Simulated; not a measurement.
## Rb on Ir(100): change of the work function

How does one ordered layer of Rb (bridge site) change the work function of Ir(100), and what dipole does each adsorbate carry?

Main program and level: unnamed code; plane-wave DFT, PBEsol, built-in PAW, in the first sound run; inputs show where later runs differ.

## Step 1: Starting point

The cell holds 4 atoms: 4 Ir. Cell: a = 2.715 Å, b = 2.715 Å, c = 23.760 Å, α = 90.0°, β = 90.0°, γ = 90.0°. Vacuum lies along c.

## Step 2: The clean slab

The bare slab comes first, as the zero from which every change is counted. The two lowest layers are held at bulk places and the upper ones relax. The dipole correction removes the false field that a one-sided slab makes across the periodic vacuum, so each face gets a flat vacuum level of its own.

Input file input.yaml:

```yaml
crystal:
  lattice:
    - [2.7152900398, 0.0, 0.0]
    - [0.0, 2.7152900398, 0.0]
    - [0.0, 0.0, 23.76]
  atoms:
    - { symbol: Ir, position: [0.5, 0.5, 0.3787878788] }
    - { symbol: Ir, position: [0.0, 0.0, 0.4595959596] }
    - { symbol: Ir, position: [0.5, 0.5, 0.5404040404] }
    - { symbol: Ir, position: [0.0, 0.0, 0.6212121212] }
kpoints:
  mp_grid: { grid: [11, 11, 1] }
hamiltonian:
  xc: pbesol
scf:
  occupations: { method: fermi_dirac, width: 0.1 }
  convergence: { dr2_threshold: 1.0e-08 }
efield:
  axis: 3
  dipole_correction: true
  ramp_position: 0.97
  ramp_width: 0.06
relax:
  f_tol: 0.02
  max_steps: 60
  constraints: [{ sites: [0, 1] }]
output:
  write_potential: true
  write_density: true
  volumetric_format: npy
```

Started as:

```bash
dft run input.yaml --threads 4 --pin off --max-ram 6144MiB --backend cpu --events-out ev --progress --plain --runs-dir out
```

Numbers of over 12 decimals in the logs are rounded to 6 here.

The log of the run:

```text
Engine: dft, x86_64-unknown-linux-gnu
Pseudopotentials: kind: paw
Pseudopotential: Ir, paw, valence charge 17, recommended cutoff 420 eV (normal), Ir.paw
Functional definition: PBEsol
  exchange = pbesol_x
  correlation = pbesol_c
Crystal: 4 atoms, lattice volume = 175.178 Å³
Basis set: ecut = 420 eV, 3491 PW (Γ), exchange–correlation on 40×40×320 points (8 copies of the dense FFT grid, shifted against one another)
Bands: 41, of which v1, the nominal top of the filled ones, is band 34 counted from 1 (33 counted from 0)
Symmetry: 8 space group operations
k-points: 21 of 121
Non-local potential: Ir, projectors of the file, l = 0: 3, l = 1: 2, l = 2: 2, l = 3: 1
PAW form: soft (Blöchl's): semilocal exchange-correlation on the pseudo side does not see the compensation charge
PAW frozen core: Ir, regenerated for the run's functional, and the local potential with it (the file was generated under x = pbe(κ = 0.804, μ = 0.219515), c = pbe(β = 0.066725))
PAW one-centre angular grid: Ir, 590 points (default); XC on 64 Gauss nodes
Initial density: superposition of atomic densities (neutral atoms: chi_scale 0, normalization atom), corrected by the library's trained network
Initial wavefunctions: pseudopotential atomic-orbital guess
Functional: x = pbesol(κ = 0.804, μ = 0.123457), c = pbesol(β = 0.046)
SCF iter   1: F=—  HF=-47193.011029 eV  |F-HF|=—  |Δ(HF+E_count)|=         —  Δρ=7.74e-3  dr2=5.87e-1  ethr=1.77e-3  p=0.000 e·Å  D=1.63e-13 V/Å  ΔV_dip=-0.00 eV  dr2_dipole=6.57e-9  V_vac-E_F(+/−)=5.26/5.26 eV  ⟨swp⟩=8.0  Hψ=3900  notcnv=0
efield: sawtooth ramp at fractional position 0.9700 (set: `efield.ramp_position`, or a place that a band, a saddle search or an elastic batch's reference lends), width 0.0600; the density the first Hamiltonian is built on has a dipole p = 0.000 e·Å; the dipole correction subtracts the counter field D = 1.63e-13 V/Å, which shifts the + side's vacuum level by -0.00 eV against the − side's; the planar-averaged density in the ramp window peaks in size at 9.4e-7 e/Å³
preconditioner: auto → LDOS  [metal: Δε(μ)=0.015 eV  Ē_g=5.990 eV  σ=0.100 eV  W_gap=0.04  n_scr=28 (ndim 8)  ℏωp=16.8 eV  f_vac=0.604  D(μ)=5.48/eV (n_scr^D=36)  β→1.0]
SCF iter   2: F=—  HF=-47192.984151 eV  |F-HF|=—  |Δ(HF+E_count)|=   2.69e-2  Δρ=4.00e-3  dr2=3.87e-2  ethr=8.63e-4  p=-0.000 e·Å  D=-4.38e-5 V/Å  ΔV_dip=0.00 eV  dr2_dipole=2.86e-9  V_vac-E_F(+/−)=5.61/5.61 eV  ⟨swp⟩=2.6  Hψ=1361  notcnv=0  defer=1
SCF iter   3: F=—  HF=-47192.983838 eV  |F-HF|=—  |Δ(HF+E_count)|=   3.13e-4  Δρ=2.55e-3  dr2=2.41e-2  ethr=5.69e-5  p=-0.000 e·Å  D=-7.10e-6 V/Å  ΔV_dip=0.00 eV  dr2_dipole=9.45e-9  V_vac-E_F(+/−)=5.58/5.58 eV  ⟨swp⟩=3.4  Hψ=1957  notcnv=0  defer=1
SCF iter   4: F=—  HF=-47192.979310 eV  |F-HF|=—  |Δ(HF+E_count)|=   4.53e-3  Δρ=3.58e-4  dr2=3.49e-4  ethr=3.55e-5  p=-0.000 e·Å  D=-1.18e-5 V/Å  ΔV_dip=0.00 eV  dr2_dipole=4.56e-9  V_vac-E_F(+/−)=5.64/5.64 eV  ⟨swp⟩=2.0  Hψ=1257  notcnv=0  defer=1
SCF iter   5: F=—  HF=-47192.979323 eV  |F-HF|=—  |Δ(HF+E_count)|=   1.35e-5  Δρ=1.47e-4  dr2=1.21e-4  ethr=5.14e-7  p=-0.000 e·Å  D=-7.27e-6 V/Å  ΔV_dip=0.00 eV  dr2_dipole=1.82e-9  V_vac-E_F(+/−)=5.65/5.65 eV  ⟨swp⟩=3.0  Hψ=1689  notcnv=0  defer=1
SCF iter   6: F=—  HF=-47192.979323 eV  |F-HF|=—  |Δ(HF+E_count)|=   3.16e-7  Δρ=9.79e-5  dr2=2.61e-5  ethr=1.79e-7  p=-0.000 e·Å  D=-2.91e-6 V/Å  ΔV_dip=0.00 eV  dr2_dipole=1.16e-10  V_vac-E_F(+/−)=5.67/5.67 eV  ⟨swp⟩=2.1  Hψ=1285  notcnv=0  defer=1
SCF iter   7: F=—  HF=-47192.979346 eV  |F-HF|=—  |Δ(HF+E_count)|=   2.38e-5  Δρ=2.18e-5  dr2=1.12e-6  ethr=3.84e-8  p=-0.000 e·Å  D=-9.54e-7 V/Å  ΔV_dip=0.00 eV  dr2_dipole=1.31e-12  V_vac-E_F(+/−)=5.67/5.67 eV  ⟨swp⟩=2.0  Hψ=1229  notcnv=0  defer=1
SCF iter   8: F=—  HF=-47192.979349 eV  |F-HF|=—  |Δ(HF+E_count)|=   2.57e-6  Δρ=6.71e-6  dr2=1.46e-7  ethr=1.65e-9  p=-0.000 e·Å  D=-3.38e-7 V/Å  ΔV_dip=0.00 eV  dr2_dipole=2.62e-14  V_vac-E_F(+/−)=5.68/5.68 eV  ⟨swp⟩=2.8  Hψ=1746  notcnv=0  defer=1
SCF iter   9: F=-47192.979349 eV  HF=-47192.979349 eV  |F-HF|=3.47e-8  |Δ(HF+E_count)|=   1.66e-7  Δρ=2.37e-6  dr2=8.87e-9  ethr=1.47e-11  p=-0.000 e·Å  D=-1.34e-7 V/Å  ΔV_dip=0.00 eV  dr2_dipole=1.96e-13  V_vac-E_F(+/−)=5.68/5.68 eV  ⟨swp⟩=9.0  Hψ=7120  notcnv=0
SCF 1 converged in 9 iterations: F = -47192.979349 eV  dr2 = 8.87e-9
  greatest PAW one-centre occupation: 1.000 electrons in one spin orbital (limit 2), on the Ir atom at site 1 (counted from 0), in its partial waves of l = 0
relax step   1: F+E_penalty+E_count = -47192.97934924 eV  Δ(F+E_penalty+E_count) = +0.000e0 eV  max|allowed force component| = 1.064e0 eV/Å  Δτ_max = 0.0000 Å  (9 SCF iters, accepted)
Initial density: handed on by an earlier stage of this run
Initial wavefunctions: those handed on with the density
iter 1 solved again at ethr=2.36e-3 eV; its pass at ethr=3.10e-3 eV (dr2=1.60e0 eV) is discarded
SCF iter   1: F=—  HF=-47193.022892 eV  |F-HF|=—  |Δ(HF+E_count)|=         —  Δρ=1.08e-2  dr2=1.43e0  ethr=2.36e-3  p=-0.000 e·Å  D=-3.47e-7 V/Å  ΔV_dip=0.00 eV  dr2_dipole=4.43e-1  V_vac-E_F(+/−)=5.63/5.63 eV  ⟨swp⟩=1.2  Hψ=3442  notcnv=0
efield: sawtooth ramp at fractional position 0.9700 (set: `efield.ramp_position`, or a place that a band, a saddle search or an elastic batch's reference lends), width 0.0600; the density the first Hamiltonian is built on has a dipole p = -0.000 e·Å; the dipole correction subtracts the counter field D = -3.47e-7 V/Å, which shifts the + side's vacuum level by +0.00 eV against the − side's; the planar-averaged density in the ramp window peaks in size at 2.2e-6 e/Å³
preconditioner: auto → LDOS  [metal: Δε(μ)=0.008 eV  Ē_g=6.284 eV  σ=0.100 eV  W_gap=0.02  n_scr=28 (ndim 8)  ℏωp=16.8 eV  f_vac=0.612  D(μ)=5.50/eV (n_scr^D=38)  β→1.0]
SCF iter   2: F=—  HF=-47192.993711 eV  |F-HF|=—  |Δ(HF+E_count)|=   2.92e-2  Δρ=3.73e-3  dr2=7.17e-2  ethr=2.11e-3  p=0.004 e·Å  D=4.04e-3 V/Å  ΔV_dip=-0.10 eV  dr2_dipole=6.16e-3  V_vac-E_F(+/−)=5.60/5.69 eV  ⟨swp⟩=2.0  Hψ=1247  notcnv=0
SCF iter   3: F=—  HF=-47192.986768 eV  |F-HF|=—  |Δ(HF+E_count)|=   6.94e-3  Δρ=2.40e-3  dr2=2.26e-2  ethr=1.05e-4  p=0.000 e·Å  D=5.11e-4 V/Å  ΔV_dip=-0.01 eV  dr2_dipole=4.89e-5  V_vac-E_F(+/−)=5.66/5.67 eV  ⟨swp⟩=2.5  Hψ=1588  notcnv=0
SCF iter   4: F=—  HF=-47192.980745 eV  |F-HF|=—  |Δ(HF+E_count)|=   6.02e-3  Δρ=5.40e-4  dr2=1.11e-3  ethr=3.32e-5  p=0.002 e·Å  D=1.71e-3 V/Å  ΔV_dip=-0.04 eV  dr2_dipole=3.13e-6  V_vac-E_F(+/−)=5.64/5.68 eV  ⟨swp⟩=2.6  Hψ=1545  notcnv=0
[...]
SCF iter   2: F=—  HF=-47193.040743 eV  |F-HF|=—  |Δ(HF+E_count)|=   8.10e-3  Δρ=1.85e-3  dr2=1.98e-2  ethr=1.72e-4  p=-0.001 e·Å  D=-6.41e-4 V/Å  ΔV_dip=0.02 eV  dr2_dipole=2.90e-3  V_vac-E_F(+/−)=5.69/5.68 eV  ⟨swp⟩=2.0  Hψ=1227  notcnv=0
SCF iter   3: F=—  HF=-47193.040043 eV  |F-HF|=—  |Δ(HF+E_count)|=   7.01e-4  Δρ=1.46e-3  dr2=7.92e-3  ethr=8.77e-6  p=0.000 e·Å  D=5.12e-4 V/Å  ΔV_dip=-0.01 eV  dr2_dipole=5.14e-5  V_vac-E_F(+/−)=5.67/5.69 eV  ⟨swp⟩=2.9  Hψ=1823  notcnv=0
SCF iter   4: F=—  HF=-47193.037719 eV  |F-HF|=—  |Δ(HF+E_count)|=   2.32e-3  Δρ=1.99e-4  dr2=1.33e-4  ethr=3.50e-6  p=0.000 e·Å  D=6.83e-5 V/Å  ΔV_dip=-0.00 eV  dr2_dipole=3.81e-6  V_vac-E_F(+/−)=5.68/5.68 eV  ⟨swp⟩=2.3  Hψ=1622  notcnv=0
SCF iter   5: F=—  HF=-47193.037726 eV  |F-HF|=—  |Δ(HF+E_count)|=   6.53e-6  Δρ=6.93e-5  dr2=1.30e-5  ethr=5.89e-8  p=0.000 e·Å  D=3.42e-4 V/Å  ΔV_dip=-0.01 eV  dr2_dipole=1.27e-7  V_vac-E_F(+/−)=5.67/5.68 eV  ⟨swp⟩=2.8  Hψ=1663  notcnv=0
SCF iter   6: F=—  HF=-47193.037776 eV  |F-HF|=—  |Δ(HF+E_count)|=   5.02e-5  Δρ=2.15e-5  dr2=1.98e-6  ethr=5.73e-9  p=0.001 e·Å  D=5.32e-4 V/Å  ΔV_dip=-0.01 eV  dr2_dipole=1.31e-8  V_vac-E_F(+/−)=5.67/5.68 eV  ⟨swp⟩=3.0  Hψ=1788  notcnv=0
SCF iter   7: F=—  HF=-47193.037777 eV  |F-HF|=—  |Δ(HF+E_count)|=   1.25e-6  Δρ=7.78e-6  dr2=2.43e-7  ethr=8.76e-10  p=0.001 e·Å  D=6.16e-4 V/Å  ΔV_dip=-0.01 eV  dr2_dipole=4.25e-9  V_vac-E_F(+/−)=5.67/5.68 eV  ⟨swp⟩=2.7  Hψ=1530  notcnv=0
SCF iter   8: F=—  HF=-47193.037777 eV  |F-HF|=—  |Δ(HF+E_count)|=   3.11e-8  Δρ=2.67e-6  dr2=2.38e-8  ethr=1.08e-10  p=0.001 e·Å  D=6.74e-4 V/Å  ΔV_dip=-0.02 eV  dr2_dipole=6.84e-9  V_vac-E_F(+/−)=5.67/5.68 eV  ⟨swp⟩=3.2  Hψ=1695  notcnv=0
SCF iter   9: F=-47193.037777 eV  HF=-47193.037777 eV  |F-HF|=8.77e-9  |Δ(HF+E_count)|=   7.49e-8  Δρ=9.08e-7  dr2=4.83e-9  ethr=4.42e-12  p=0.001 e·Å  D=6.95e-4 V/Å  ΔV_dip=-0.02 eV  dr2_dipole=3.25e-10  V_vac-E_F(+/−)=5.67/5.68 eV  ⟨swp⟩=10.8  Hψ=6333  notcnv=0
SCF 3 converged in 9 iterations: F = -47193.037777 eV  dr2 = 4.83e-9
relax step   3: F+E_penalty+E_count = -47193.03777743 eV  Δ(F+E_penalty+E_count) = -5.724e-2 eV  max|allowed force component| = 1.109e-1 eV/Å  Δτ_max = 0.0936 Å  (9 SCF iters, accepted)
SCF iter   1: F=—  HF=-47193.038187 eV  |F-HF|=—  |Δ(HF+E_count)|=         —  Δρ=3.65e-4  dr2=1.01e-3  ethr=2.03e-5  p=0.001 e·Å  D=6.95e-4 V/Å  ΔV_dip=-0.02 eV  dr2_dipole=2.77e-4  V_vac-E_F(+/−)=5.67/5.69 eV  ⟨swp⟩=2.0  Hψ=1668  notcnv=0  defer=1
efield: sawtooth ramp at fractional position 0.9700 (set: `efield.ramp_position`, or a place that a band, a saddle search or an elastic batch's reference lends), width 0.0600; the density the first Hamiltonian is built on has a dipole p = 0.001 e·Å; the dipole correction subtracts the counter field D = 6.95e-4 V/Å, which shifts the + side's vacuum level by -0.02 eV against the − side's; the planar-averaged density in the ramp window peaks in size at 2.2e-6 e/Å³
preconditioner: auto → LDOS  [metal: Δε(μ)=0.036 eV  Ē_g=6.139 eV  σ=0.100 eV  W_gap=0.09  n_scr=28 (ndim 8)  ℏωp=16.8 eV  f_vac=0.607  D(μ)=5.64/eV (n_scr^D=38)  β→1.0]
SCF iter   2: F=—  HF=-47193.038153 eV  |F-HF|=—  |Δ(HF+E_count)|=   3.39e-5  Δρ=1.82e-4  dr2=1.21e-4  ethr=1.48e-6  p=0.001 e·Å  D=5.84e-4 V/Å  ΔV_dip=-0.01 eV  dr2_dipole=3.82e-7  V_vac-E_F(+/−)=5.67/5.68 eV  ⟨swp⟩=2.0  Hψ=1402  notcnv=0  defer=1
SCF iter   3: F=—  HF=-47193.038121 eV  |F-HF|=—  |Δ(HF+E_count)|=   3.21e-5  Δρ=4.38e-5  dr2=7.96e-6  ethr=1.78e-7  p=0.001 e·Å  D=6.73e-4 V/Å  ΔV_dip=-0.02 eV  dr2_dipole=7.96e-7  V_vac-E_F(+/−)=5.67/5.68 eV  ⟨swp⟩=2.6  Hψ=1458  notcnv=0  defer=1
SCF iter   4: F=—  HF=-47193.038163 eV  |F-HF|=—  |Δ(HF+E_count)|=   4.19e-5  Δρ=1.35e-5  dr2=6.34e-7  ethr=1.17e-8  p=0.001 e·Å  D=6.81e-4 V/Å  ΔV_dip=-0.02 eV  dr2_dipole=8.12e-8  V_vac-E_F(+/−)=5.67/5.68 eV  ⟨swp⟩=2.9  Hψ=1596  notcnv=0  defer=1
SCF iter   5: F=—  HF=-47193.038163 eV  |F-HF|=—  |Δ(HF+E_count)|=   1.30e-7  Δρ=3.44e-6  dr2=3.00e-8  ethr=9.32e-10  p=0.001 e·Å  D=6.89e-4 V/Å  ΔV_dip=-0.02 eV  dr2_dipole=2.64e-10  V_vac-E_F(+/−)=5.67/5.68 eV  ⟨swp⟩=2.2  Hψ=1312  notcnv=0  defer=1
SCF iter   6: F=-47193.038163 eV  HF=-47193.038163 eV  |F-HF|=1.69e-8  |Δ(HF+E_count)|=   9.49e-8  Δρ=1.29e-6  dr2=6.59e-9  ethr=1.47e-11  p=0.001 e·Å  D=7.00e-4 V/Å  ΔV_dip=-0.02 eV  dr2_dipole=3.98e-10  V_vac-E_F(+/−)=5.67/5.68 eV  ⟨swp⟩=11.1  Hψ=6716  notcnv=0
SCF 4 converged in 6 iterations: F = -47193.038163 eV  dr2 = 6.59e-9
relax step   4: F+E_penalty+E_count = -47193.03816344 eV  Δ(F+E_penalty+E_count) = -3.860e-4 eV  max|allowed force component| = 2.922e-3 eV/Å  Δτ_max = 0.0047 Å  (6 SCF iters, accepted)
NSCF: frozen V_eff on 21 k-points
the band table was solved once a step of the walk had ended and its energy, with any forces and stress, was formed, with the checks that follow a solve (4201 applications of the Hamiltonian). They found nothing against the state; the energy, forces and stress were not computed again (output.eigenvalues in the input reference)
WARN: The output density's exchange-correlation potential varies sharply where the density is thin. Do not read a vacuum level from v_tot or v_xc, or from such a field of the output density. On a cell that repeats whose density bears no net charge and no dipole along the vacuum's axis use v_es (v_loc + v_h of the components); under efield.dipole_correction with no amplitude use v_es + v_field, which holds any externa [...]
SCF converged after 6 iterations
Free energy (F): -47193.038163 eV
Harris-Foulkes:  -47193.038163 eV  (|F-HF|=1.69e-8)
Internal energy: -47192.855794 eV  (E = F + TS)
E sigma→0 (E₀):  -47192.946979 eV
Entropy (-TS):   -0.182369 eV (-45.592 meV/atom)
Fermi energy:    4.407858 eV
Dipole field:    D = 0.000729 V/Å  (p = 0.000706 e·Å, saw-weighted, corrected)
Work function:   Φ+ = 5.6651 eV   Φ− = 5.6824 eV
Levels:          The Fermi level and band energies are counted from a zero that moves with the ramp; work functions are not
--- Per-component energies (eV) ---
  E_band       = -1755.240710
  E_kinetic    = 2486.207780
  E_local      = -110353.645630  (includes V_loc(G=0)·N_el)
  E_nonlocal   = 305.598703
  E_hartree    = 53968.499965
  E_xc         = -1060.808582
  E_vxc        = -1191.846337  (∫ρ·V_xc dr)
  E_paw        = -36355.173103  (= ΣΔE_a)
  E_vpaw       = -938.538642  (= ΣTr[D̂ρ^β])
  E_aug_tail   = 0.000219  (compensation charges beyond the density's cutoff)
  E_efield     = 0.000000  (sawtooth field / dipole correction)
  E_vefield    = 0.001176  (∫n·V_field dr)
  E_ewald      = 43815.403715
  E_core_change = 1.061139  (= ΣΔE_core)
  E_smearing   = -0.182369  (= −TS)
  E_closure    = -0.000000  (closes the sum)
  Σ components = -47193.038163   (vs F -47193.038163, Δ=0.00e0)
--- Forces (eV/Å), atoms counted from 1 ---
  atom   1  Ir     0.00000000     0.00000000     1.06556562
  atom   2  Ir    -0.00000000     0.00000000    -1.06921593
  atom   3  Ir     0.00000000     0.00000000     0.00292203
  atom   4  Ir     0.00000000     0.00000000     0.00072749
  max |Σ_I F_I| component: 7.81e-7 eV/Å
--- Band table (eV; the first three rows and the last of 21) ---
  k-point 0: bands = [... 30 lower, 3.1451, 3.3943, 4.2130, 4.2928, 4.2928, 4.5535, 5.2023, 5.4797, ... 3 higher]
  k-point 1: bands = [... 30 lower, 3.1670, 3.3429, 3.4273, 3.6566, 4.4935, 4.6951, 4.9246, 5.3089, ... 3 higher]
  k-point 2: bands = [... 30 lower, 2.9046, 3.1796, 3.2840, 3.3308, 4.2579, 4.5362, 4.5987, 5.2849, ... 3 higher]
  k-point 20: bands = [... 30 lower, 4.8578, 4.9353, 5.3521, 5.6654, 6.1923, 6.4154, 7.2620, 8.6191, ... 3 higher]
--- Relaxed structure (4 steps of the walk, 4 accepted, 0 SCFs on fresh bases) ---
  F+E_penalty+E_count = -47193.03816344 eV   max|allowed force component| = 2.922e-3 eV/Å
  atoms:
    - { symbol: Ir, position: [0.5, 0.5, 0.3787878788] }
    - { symbol: Ir, position: [0.0, 0.0, 0.4595959596] }
    - { symbol: Ir, position: [0.5, 0.5, 0.540612] }
    - { symbol: Ir, position: [0, 0.0, 0.617014] }
```

Wall time 13 s (4 threads of Intel Xeon Platinum 8223CL at 3.00GHz (Skylake/Cascade Lake), shared host); peak memory 0.55 GiB.

The steps of the relaxation:

```
step  energy less that of the first step (eV)  largest force component (eV/Å)
   1                                   0.0000                          1.0644
   2                                  -0.0012                          1.3071
   3                                  -0.0584                          0.1109
   4                                  -0.0588                          0.0029
```

The run keeps the 8 symmetry operations that it works with, so distortions that break them were not tested.

The atoms that moved most (Å):

```
atom     dx     dy      dz  length
 Ir4  0.000  0.000  -0.100   0.100
```

Final coordinates:

```xyz
4
Lattice="2.7153 0.0000 0.0000 0.0000 2.7153 0.0000 0.0000 0.0000 23.7600" Properties=species:S:1:pos:R:3
Ir    1.3576    1.3576    9.0000
Ir    0.0000    0.0000   10.9200
Ir    1.3576    1.3576   12.8449
Ir    0.0000    0.0000   14.6602
```

Numbers from this step:

| Item | Value |
| --- | --- |
| energy at zero smearing | -47192.9470 eV |
| work function, upper face | 5.665 eV |
| dipole along the normal | 7.06e-4 e·Å |

Running mean over 1.92 Å of the planar mean; the ramp of the sawtooth is left out. Table of electron's electrostatic potential energy less the Fermi level by z:

z (Å), electron's electrostatic potential energy less the Fermi level (eV) and a bar from the least value:
```
        3        5.7 ##############################
        4        5.7 ##############################
        5        5.7 ##############################
        6        5.6 ##############################
        7        4.9 #############################
        8       -3.4 ################
        9      -12.2 ###
       10      -13.1 ##
       11      -13.4 #
       12      -13.5 #
       13      -13.9 #
       14      -14.3 
       15      -10.9 #####
       16        0.8 #######################
       17        5.3 #############################
       18        5.6 ##############################
       19        5.7 ##############################
       20        5.7 ##############################
```

The relaxation took 4 steps and lowered the energy by 0.059 eV; the largest force on the free atoms ends at 0.0029 eV/Å.

The work function of the upper face is 5.67 eV.

(Part 1 of 5 ends here.)

[Logs are printed without paths, hosts, clocks, repeated set-up lines and the standing remarks that a program may print on its own settings, such as how far it seeks lower states.]

[Hosts, paths, dates, database ids (printed as entryN), source tags and the programs' standing remarks are cut or masked in the printed files.]

[Maps of the electrostatic potential energy from the program leave out the sawtooth potential of an applied field or a dipole correction, so their vacuum need not be flat; planar profiles and work functions include it.]
